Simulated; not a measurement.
# Metal on semiconductor: SiC/NbB2, part 3 of 5

Is SiC/NbB2 a contact for electrons or for holes? The semiconductor is SiC zinc blende(111), undoped, with its far face capped by hydrogen, and the metal is NbB2 AlB2(0001), with SiC wurtzite(0001) between them (whole bilayers). After relaxation the nearest pair at the metal is B–Si at 2.87 Å, at a slant, too long for a bond. The common net has a side of 3.09 Å, which strains the semiconductor by -0.2 %, the layer between by +0.0 % and the metal by -0.6 %, against typed lattice constants near PBE's. The first steps treat the bulk crystals alone.

PBE DFT, plane waves, PAW files (the session's first sound run).

So far: Set-up; The strained electrode, 6 atoms, electrode SiC zinc blende(111); The strained electrode, 3 atoms, electrode NbB2 AlB2(0001); Relaxing the interfaces.

## Step 4: Relaxing the interfaces (continued)

Relaxation path:

```
step  energy less that of the first step (eV)  largest force component (eV/Å)
   1                                   0.0000                          4.6966
   2                                  -0.8492                          2.5781
   3                                  -1.5762                          1.7574
   4                                  -2.2984                          1.7536
   5                                  -2.8870                          0.9946
   6                                  -3.2423                          0.5557
   7                                  -3.3942                          0.2707
   8                                  -3.4062                          0.4193
   9                                  -3.4119                          0.1249
  10                                  -3.4132                          0.0081
```

The run keeps the 6 symmetry operations that it works with, so distortions that break them were not tested.

The atoms that moved most (Å):

```
atom     dx     dy     dz  length
Nb17  0.000  0.000  0.842   0.842
 B15  0.000  0.000  0.824   0.824
 B18  0.000  0.000  0.816   0.816
 B19  0.000  0.000  0.806   0.806
Nb20  0.000  0.000  0.786   0.786
 B22  0.000  0.000  0.774   0.774
 B21  0.000  0.000  0.773   0.773
 B16  0.000  0.000  0.757   0.757
```

The relaxed structure:

```cif
data_structure
_symmetry_space_group_name_H-M 'P 1'
_symmetry_Int_Tables_number 1
_cell_length_a 3.0900
_cell_length_b 3.0900
_cell_length_c 39.6175
_cell_angle_alpha 90.000
_cell_angle_beta 90.000
_cell_angle_gamma 120.000
_cell_volume 327.59
loop_
_atom_site_label
_atom_site_type_symbol
_atom_site_fract_x
_atom_site_fract_y
_atom_site_fract_z
_atom_site_occupancy
C1 C 0.00000 0.00000 0.19217 1
Si2 Si 0.33333 0.66667 0.20726 1
C3 C 0.33333 0.66667 0.25509 1
Si4 Si 0.66667 0.33333 0.27111 1
C5 C 0.66667 0.33333 0.31896 1
Si6 Si 0.00000 0.00000 0.33496 1
C7 C 0.00000 0.00000 0.38281 1
Si8 Si 0.33333 0.66667 0.39891 1
C9 C 0.33333 0.66667 0.44691 1
Si10 Si 0.00000 0.00000 0.46300 1
C11 C 0.00000 0.00000 0.51102 1
Si12 Si 0.33333 0.66667 0.52712 1
C13 C 0.33333 0.66667 0.57539 1
Si14 Si 0.00000 0.00000 0.59212 1
B15 B 0.33333 0.66667 0.65050 1
B16 B 0.66667 0.33333 0.64881 1
Nb17 Nb 0.00000 0.00000 0.69306 1
B18 B 0.33333 0.66667 0.73448 1
B19 B 0.66667 0.33333 0.73424 1
Nb20 Nb 0.00000 0.00000 0.77583 1
B21 B 0.33333 0.66667 0.81757 1
B22 B 0.66667 0.33333 0.81761 1
H23 H 0.00000 0.00000 0.16425 1
```

This step gave:

```yaml
free_energy: -16267.9787 eV
fermi_energy: 6.808 eV
```

The largest force component on a free atom ends at 0.0081 eV/Å. At one or more of this run's solves the program warned of density in the dipole ramp over its bound, where dipole, forces and levels can be off.

## Step 5: The contact's transmission, atomic planes in the barrier 8, gap between the electrodes 12.47 Å

This step: PBE DFT, plane waves, PAW files; ballistic transmission by layer matching between semi-infinite leads.

System of this step: SiC/NbB2. The cell holds 41 atoms: 11 C, 11 Si, 12 B, 6 Nb and 1 H. Its edges and angles: a = 3.090 Å, b = 3.090 Å, c = 61.800 Å, α = 90.0°, β = 90.0°, γ = 120.0°. Regions: left electrode, 14 atoms (7 C and 7 Si); barrier, 8 atoms (4 C and 4 Si); right electrode, 18 atoms (12 B and 6 Nb). Vacuum lies along c.

The semiconductor is one lead and the metal the other. The lead's open channels mark its band edges against the Fermi level.

File input.yaml:

```yaml
crystal:
  lattice:
    - [3.09, 0.0, 0.0]
    - [-1.545, 2.6760184977, 0.0]
    - [0.0, 0.0, 61.8003405539]
  atoms:
    - { symbol: C, position: [0.66666667, 0.33333333, 0.1310672389] }
    - { symbol: Si, position: [0.0, 0.0, 0.1413124218] }
    - { symbol: C, position: [0.0, 0.0, 0.1720000795] }
    - { symbol: Si, position: [0.33333333, 0.66666667, 0.1822452624] }
    - { symbol: C, position: [0.33333333, 0.66666667, 0.21293292] }
    - { symbol: Si, position: [0.66666667, 0.33333333, 0.223178103] }
    - { symbol: C, position: [0.66666667, 0.33333333, 0.2538657606] }
    - { symbol: Si, position: [0.0, 0.0, 0.2641109435] }
    - { symbol: C, position: [0.0, 0.0, 0.2947986012] }
    - { symbol: Si, position: [0.33333333, 0.66666667, 0.3050437841] }
    - { symbol: C, position: [0.33333333, 0.66666667, 0.3357314417] }
    - { symbol: Si, position: [0.66666667, 0.33333333, 0.3459766247] }
    - { symbol: C, position: [0.66666667, 0.33333333, 0.3766514107] }
    - { symbol: Si, position: [0.0, 0.0, 0.3869025974] }
    - { symbol: C, position: [0.0, 0.0, 0.4175812627] }
    - { symbol: Si, position: [0.33333333, 0.66666667, 0.4279017543] }
    - { symbol: C, position: [0.33333333, 0.66666667, 0.4586742433] }
    - { symbol: Si, position: [0.0, 0.0, 0.4689843979] }
    - { symbol: C, position: [0.0, 0.0, 0.4997676653] }
    - { symbol: Si, position: [0.33333333, 0.66666667, 0.510093174] }
    - { symbol: C, position: [0.33333333, 0.66666667, 0.5410337924] }
    - { symbol: Si, position: [0.0, 0.0, 0.5517616909] }
    - { symbol: B, position: [0.33333333, 0.66666667, 0.5891826186] }
    - { symbol: B, position: [0.66666667, 0.33333333, 0.5881021583] }
    - { symbol: Nb, position: [0.0, 0.0, 0.6164655979] }
    - { symbol: B, position: [0.33333333, 0.66666667, 0.6429408925] }
    - { symbol: B, position: [0.66666667, 0.33333333, 0.6429408925] }
    - { symbol: Nb, position: [0.0, 0.0, 0.670028795] }
    - { symbol: B, position: [0.33333333, 0.66666667, 0.6971166976] }
    - { symbol: B, position: [0.66666667, 0.33333333, 0.6971166976] }
    - { symbol: Nb, position: [0.0, 0.0, 0.7242046002] }
    - { symbol: B, position: [0.33333333, 0.66666667, 0.7512925028] }
    - { symbol: B, position: [0.66666667, 0.33333333, 0.7512925028] }
    - { symbol: Nb, position: [0.0, 0.0, 0.7783804054] }
    - { symbol: B, position: [0.33333333, 0.66666667, 0.805468308] }
    - { symbol: B, position: [0.66666667, 0.33333333, 0.805468308] }
    - { symbol: Nb, position: [0.0, 0.0, 0.8325562106] }
    - { symbol: B, position: [0.33333333, 0.66666667, 0.8596441132] }
    - { symbol: B, position: [0.66666667, 0.33333333, 0.8596441132] }
    - { symbol: Nb, position: [0.0, 0.0, 0.8867320158] }
    - { symbol: H, position: [0.66666667, 0.33333333, 0.1132679842] }
kpoints:
  mp_grid: { grid: [12, 12, 1] }
scf:
  occupations: { method: fermi_dirac, width: 0.1 }
  max_iter: 150
hamiltonian:
  xc: pbe
efield:
  axis: 3
  dipole_correction: true
output:
  transmission:
    kmesh: [18, 18]
    e_range: [-2.5, 2.5]
    de: 0.05
    leads: [[5, 7], [31, 34]]
  dos: { projected: true, e_range: [-6, 5], de: 0.05 }
  write_potential: true
  write_density: true
  volumetric_format: npy
  elf: true
```

On the command line:

```sh
$ dft run input.yaml --threads 4 --pin off --max-ram 16384MiB --backend cpu --events-out ev --progress --plain --runs-dir out
```

Numbers of over 12 decimals in the logs are rounded to 6 here.

The program printed:

```text
[...]
Crystal: 41 atoms, lattice volume = 511.021 Å³
Basis set: ecut = 420 eV, 9975 PW (Γ)
Bands: 143, of which v1, the nominal top of the filled ones, is band 102 counted from 1 (101 counted from 0)
Symmetry: 6 space group operations
[...]
k-points: 19 of 144 (time reversal used)
[...]
SCF iter   1: F=—  HF=-38968.794215 eV  |F-HF|=—  |Δ(HF+E_count)|=         —  Δρ=5.84e-3  dr2=1.67e1  ethr=1.77e-3  p=-0.116 e·Å  D=-4.10e-2 V/Å  ΔV_dip=2.53 eV  dr2_dipole=5.48e0  V_vac-E_F(+/−)=4.76/2.22 eV  ⟨swp⟩=10.9  Hψ=15992  notcnv=0  defer=141
[...]
SCF iter  18: F=-38968.684723 eV  HF=-38968.684723 eV  |F-HF|=3.60e-8  |Δ(HF+E_count)|=   7.92e-9  Δρ=9.91e-7  dr2=3.26e-8  ethr=4.93e-11  p=-0.077 e·Å  D=-2.74e-2 V/Å  ΔV_dip=1.69 eV  dr2_dipole=8.37e-9  V_vac-E_F(+/−)=4.58/2.92 eV  ⟨swp⟩=24.4  Hψ=11322  notcnv=0
[...]
SCF 1 converged in 18 iterations: F = -38968.684723 eV  dr2 = 3.26e-8
[...]
transmission: 189 of 1887 steps passed
transmission: 378 of 1887 steps passed
[...]
transmission: 1887 of 1887 steps passed
WARN: The output density's exchange-correlation potential varies sharply where the density is thin. Do not read a vacuum level from v_tot or v_xc, or from such a field of the output density. On a cell that repeats whose density bears no net charge and no dipole along the vacuum's axis use v_es (v_loc + v_h of the components); under efield.dipole_correction with no amplitude use v_es + v_field, which holds any externa [...]
SCF converged after 18 iterations
Free energy (F): -38968.684723 eV
[...]
Internal energy: -38968.448705 eV  (E = F + TS)
E sigma→0 (E₀):  -38968.566714 eV
Entropy (-TS):   -0.236019 eV (-5.757 meV/atom)
Fermi energy:    9.935662 eV
Dipole field:    D = -0.027472 V/Å  (p = -0.077582 e·Å, saw-weighted, corrected)
Work function:   Φ+ = 4.5782 eV (in doubt: plateau slope 2.3e-1 eV/Å)   Φ− = 2.9151 eV
[...]
--- Band table (eV; the first three rows and the last of 19) ---
  k-point 0: bands = [... 98 lower, 8.7887, 9.2081, 9.3482, 9.3482, 9.3649, 9.3649, 9.5547, 9.9012, ... 37 higher]
  k-point 1: bands = [... 98 lower, 9.0310, 9.0957, 9.2319, 9.4312, 9.7601, 9.7627, 9.7822, 10.0585, ... 37 higher]
  k-point 2: bands = [... 98 lower, 8.9731, 9.4118, 9.4327, 9.7407, 9.8884, 10.0363, 10.0973, 10.1870, ... 37 higher]
  k-point 18: bands = [... 98 lower, 9.2751, 9.2752, 10.2916, 10.2952, 10.3227, 11.0509, 11.1499, 11.2027, ... 37 higher]
--- Transmission ---
  basis      : 73 plane waves across, 51 finite elements along
  points     : 37, standing for a mesh of 18 x 18
  energies   : 101 from -2.500000 to 2.500000 eV about the Fermi level, 0.050000 eV apart; the leads are filled to 0.000000 eV, and channels, transmission and decay are at 0.000000 eV
  crystal 0  : C1Si1, at the sites [5, 7], period 2.5297 Å, over 21.50 Å; its Hamiltonian steps by up to 14.4 meV
    offset         : up to 0.0000 Å between an atom of the period and one for which it stands
    channels       : 0.000000e0 a spin
    conductance    : none, the energies end too early or step too widely for 300 K: set another output.transmission.e_range or a lower de, or, where they end at an eighth of basis.ecutwfc, a higher one
    slowest decay  : 0.0764 /Å at (0.5000, 0.0000)
  crystal 1  : Nb1B2, at the sites [31, 34], period 3.3481 Å, over 16.74 Å; its Hamiltonian steps by up to 17.6 meV
[...]
channels       : 1.330247e0 a spin
[...]
slowest decay  : 0.0449 /Å at (0.3333, 0.3333)
  junction   : crystal 0 to crystal 1, 19.48 to 44.50 Å
    transmission   : 0.000000e0 a spin
[...]
```

Wall time 3.8 min (4 threads of Arm Neoverse V1, shared host); peak memory 2.7 GiB.

Reading the cycles: dr2 is the Hartree energy of the density residual (eV), the measure of convergence; HF is the Harris–Foulkes estimate of the energy, which meets the free energy F at convergence.

This step gave:

```
free energy                                         : -38968.6847 eV
Fermi energy                                        : 9.936 eV
level to which the leads are filled                 : 0 eV from the Fermi level
transmission at the Fermi level (a spin, zone mean) : 0
channels of the lower lead                          : 0
channels of the upper lead                          : 1.330
potential step in the lower lead                    : 14.4 meV
potential step in the upper lead                    : 17.6 meV
```

One spin. The transmission, zone mean by energy, zero at the Fermi level:

```
energy (eV)  transmission, zone mean
      -2.50                    0.109
      -2.35                    0.133
      -2.25                   0.0825
      -2.10                   0.0591
      -1.95                   0.0666
      -1.80                   0.0576
      -1.70                   0.0486
      -1.55                   0.0279
      -1.40                  0.00787
      -1.30                   2.0e-8
      -1.15                        0
      -1.00                        0
      -0.90                        0
      -0.75                        0
      -0.60                        0
      -0.45                        0
      -0.35                        0
      -0.20                        0
      -0.05                        0
       0.00                        0
       0.05                        0
       0.20                        0
       0.35                   4.1e-7
       0.45                   3.1e-6
       0.60                   5.9e-4
       0.75                   8.3e-4
       0.90                  0.00143
       1.00                  0.00191
       1.15                  0.00331
       1.30                  0.00919
       1.40                   0.0126
       1.55                   0.0180
       1.70                   0.0275
       1.80                   0.0470
       1.95                   0.0516
       2.00                   0.0671
       2.10                   0.0797
       2.25                    0.134
       2.35                    0.157
       2.50                    0.167
```

One spin. Table of open channels, zone mean by energy, zero at the Fermi level:

```
energy (eV)  lower lead  upper lead
      -2.50        1.28       0.546
      -2.35        1.10       0.528
      -2.25       0.972       0.343
      -2.10        0.75       0.231
      -1.95       0.583       0.231
      -1.80       0.435       0.225
      -1.70       0.380       0.225
      -1.55       0.287       0.324
      -1.40       0.120       0.509
      -1.30      0.0247       0.491
      -1.15           0       0.602
      -1.00           0       0.756
      -0.90           0       0.830
      -0.75           0       0.904
      -0.60           0        1.03
      -0.45           0       0.997
      -0.35           0        1.03
      -0.20           0        1.24
      -0.05           0        1.33
       0.00           0        1.33
       0.05           0        1.38
       0.20     0.00926        1.55
       0.35      0.0648        1.69
       0.45      0.0648        1.74
       0.60       0.120        1.81
       0.75       0.139        2.00
       0.90       0.176        1.98
       1.00       0.176        2.00
       1.15       0.231        2.03
       1.30       0.306        1.79
       1.40       0.343        1.83
       1.55       0.343        1.65
       1.70       0.435        1.73
       1.80       0.472        1.69
       1.95       0.528        1.82
       2.10       0.602        1.50
       2.25       0.602        1.90
       2.35       0.639        1.88
       2.50        0.75        1.95
```

Projected DOS an atom over height of the atomic layer and energy from the Fermi level. Layers: H C Si C Si C Si C Si C Si C Si C Si C Si C Si C Si C Si B2 Nb B2 Nb B2 Nb B2 Nb B2 Nb B2 Nb; projections on atoms miss part of the total, and the computed bands can run out at the top of the range; a column is the mean of 3 neighbouring layers, the last of those left over.

Values in states/eV, 22 rows by 12 columns, each cell a mean:
```
0.26 0.26 0.33 0.27 0.34 0.27 0.32 0.29 0.44 0.37 0.39 0.26
0.26 0.27 0.34 0.28 0.33 0.28 0.39 0.30 0.40 0.29 0.41 0.38
0.25 0.30 0.35 0.28 0.29 0.25 0.31 0.23 0.43 0.31 0.53 0.76
0.19 0.20 0.26 0.24 0.29 0.25 0.29 0.30 0.80 0.42 0.56 0.62
0.17 0.15 0.16 0.14 0.17 0.22 0.27 0.19 1.06 0.68 1.18 0.76
0.09 0.13 0.16 0.13 0.16 0.16 0.15 0.16 1.01 0.64 0.91 0.47
0.03 0.08 0.08 0.08 0.10 0.09 0.08 0.23 0.81 0.44 0.80 0.79
0.02 0.06 0.08 0.06 0.08 0.04 0.02 0.13 0.67 0.48 0.83 0.98
0.01 0.03 0.04 0.03 0.04 0.02 0.01 0.14 0.64 0.47 0.70 0.74
0.00 0.01 0.02 0.02 0.01 0.01 0.03 0.24 0.57 0.38 0.59 0.82
0.00 0.00 0.00 0.00 0.00 0.01 0.03 0.24 0.46 0.30 0.48 0.95
0.00 0.00 0.00 0.00 0.00 0.00 0.01 0.06 0.25 0.21 0.31 0.91
0.05 0.04 0.02 0.04 0.02 0.06 0.06 0.12 0.21 0.10 0.20 0.49
0.17 0.24 0.17 0.28 0.16 0.24 0.21 0.51 0.34 0.09 0.15 0.16
0.24 0.47 0.33 0.47 0.30 0.41 0.26 0.34 0.28 0.12 0.24 0.36
0.33 0.65 0.43 0.61 0.45 0.61 0.37 0.41 0.38 0.19 0.35 0.50
0.32 0.61 0.42 0.60 0.44 0.71 0.53 0.41 0.43 0.31 0.49 0.44
0.35 0.63 0.47 0.59 0.44 0.63 0.55 0.47 0.71 0.54 0.70 0.46
0.31 0.65 0.52 0.63 0.51 0.54 0.42 0.44 0.77 0.65 0.76 0.48
0.32 0.52 0.39 0.48 0.40 0.48 0.35 0.40 0.73 0.76 0.79 0.45
0.33 0.39 0.34 0.42 0.37 0.41 0.33 0.36 0.44 0.47 0.51 0.32
0.37 0.32 0.32 0.37 0.32 0.34 0.31 0.29 0.42 0.40 0.44 0.31
```
Columns: height of the atomic layer (Å) from 7.94 to 54.0 (not evenly spaced); rows upwards: energy from the Fermi level (eV) from -6 to 5.

ELF in the ca plane at fractional y = 0.333, with atoms of C and Si and B and H within 0.2 Å of it. It is the smooth field of the valence electrons, not physical close to the nuclei.

Values, 5 rows by 16 columns, each cell a mean:
```
0.13 0.35 0.18 0.23 0.33 0.13 0.31 0.25 0.52 0.61 0.36 0.31 0.57 0.51 0.23 0.54
0.03 0.07 0.05 0.04 0.07 0.03 0.06 0.11 0.48 0.15 0.45 0.48 0.24 0.48 0.37 0.43
0.14 0.34 0.17 0.22 0.32 0.14 0.31 0.25 0.52 0.59 0.36 0.32 0.56 0.51 0.24 0.54
0.42 0.81 0.44 0.63 0.74 0.38 0.79 0.56 0.40 0.62 0.28 0.27 0.54 0.36 0.30 0.41
0.42 0.83 0.45 0.64 0.75 0.39 0.80 0.57 0.40 0.61 0.29 0.28 0.53 0.36 0.32 0.40
```
Columns run along c (16.0 Å, from fractional 0.44 to 0.70 of the cell), rows up along a (3.1 Å). Atoms in or near the plane, at fractional coordinates: B at (0.59, 0.67), B at (0.64, 0.67), B at (0.70, 0.67).

Electrostatic potential energy in the ca plane at fractional y = 0.333, with atoms of C and Si and B and H within 0.2 Å of it. With pseudopotentials it is smooth inside the atoms' cores, unlike the true potential.

Values in eV, 5 rows by 16 columns, each cell a mean:
```
  9  11   9  11  10  10   6  -6   7   6  -9   4   6  -4  -1   5
 11  12  11  12  12  11  -4 -30   8   7 -34  -1   9 -21 -17   9
  9  11   9  11  10  10   6  -7   7   6 -10   4   6  -4  -2   6
  5   8   1   9   4   5  11   7  -1  -1   5   2  -5   5   5  -6
  5   8   2   9   4   4  11   7  -1  -2   6   2  -6   5   5  -7
```
Columns run along c (16.0 Å, from fractional 0.47 to 0.73 of the cell; values clipped at the 3rd and 97th percentile), rows up along a (3.1 Å). Atoms in or near the plane, at fractional coordinates: B at (0.59, 0.67), B at (0.64, 0.67), B at (0.70, 0.67).

Valence density in the ca plane at fractional y = 0.333, with atoms of C and Si and B and H within 0.2 Å of it. It is the smooth field of the valence electrons, not physical close to the nuclei.

Values in e/Å³, 5 rows by 16 columns, each cell a mean:
```
0.0 0.0 0.0 0.0 0.0 0.0 0.3 0.9 0.7 0.1 0.2 0.1 0.3 0.4 0.5 1.0
0.0 0.0 0.0 0.0 0.0 0.0 0.9 1.7 0.9 0.1 0.1 0.1 0.2 0.2 0.9 1.7
0.0 0.0 0.0 0.0 0.0 0.0 0.3 0.9 0.7 0.1 0.2 0.1 0.3 0.4 0.5 1.1
0.0 0.0 0.0 0.0 0.0 0.0 0.0 0.3 0.3 0.3 0.6 0.3 0.3 0.4 0.2 0.4
0.0 0.0 0.0 0.0 0.0 0.0 0.0 0.2 0.3 0.3 0.6 0.3 0.3 0.4 0.1 0.3
```
Columns run along c (16.0 Å, from fractional 0.01 to 0.27 of the cell), rows up along a (3.1 Å). Atoms in or near the plane, at fractional coordinates: C at (0.13, 0.67), Si at (0.22, 0.67), C at (0.25, 0.67), H at (0.11, 0.67).

The semiconductor's channels close between -1.30 and +0.10 eV. In the worse lead the potential repeats within 18 meV, which the program lets pass. At one or more of this run's solves the program warned of density in the dipole ramp over its bound, where dipole, forces and levels can be off.

(Continued in part 4 of 5.)

[Logs are printed without paths, hosts, clocks, repeated set-up lines and the standing remarks that a program may print on its own settings, such as how far it seeks lower states.]

[Hosts, paths, dates, database ids (printed as entryN), source tags and the programs' standing remarks are cut or masked in the printed files.]
